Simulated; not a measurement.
**Hf2NF2 monolayer: the cell at rest**

The cell holds 5 atoms: 1 N, 2 Hf and 2 F. Cell: a = 3.219 Å, b = 3.219 Å, c = 33.200 Å, α = 90.0°, β = 90.0°, γ = 120.0°. Vacuum lies along c.

```yaml
method: DFT PBEsol, scalar-relativistic, plane waves, PAW
program: unnamed code
settings_of_one_run: cutoff 420 eV, 12×12×1 k-mesh, Methfessel-Paxton occupations, smearing width 0.15 eV
cost: 4 runs, 50 s in all on 8 threads of Arm Neoverse V2, shared host (the runs of this entry)
notes: This run has no spin polarisation although its electron count is odd. Values taken over the cell’s volume include its vacuum. The program’s warnings: xc potential rough in thin density. Spin-orbit coupling is left out, which can matter for the heavy elements here. The starting cell was built on a prototype and not taken from a measurement.
space_group_after_relaxation_within_0p01_a: P-3m1
lattice_constant_a: 3.219 Å
lattice_constant_b: 3.219 Å
area_per_atom: 1.79 Å²
```

The largest force component left is 0.048 meV/Å, within the tolerances set. The relaxation keeps the symmetry of its start, so it says nothing on stability against lower symmetry.

[Logs are printed without paths, hosts, clocks, repeated set-up lines and the standing remarks that a program may print on its own settings, such as how far it seeks lower states.]

[Hosts, paths, dates, database ids (printed as entryN), source tags and the programs' standing remarks are cut or masked in the printed files.]
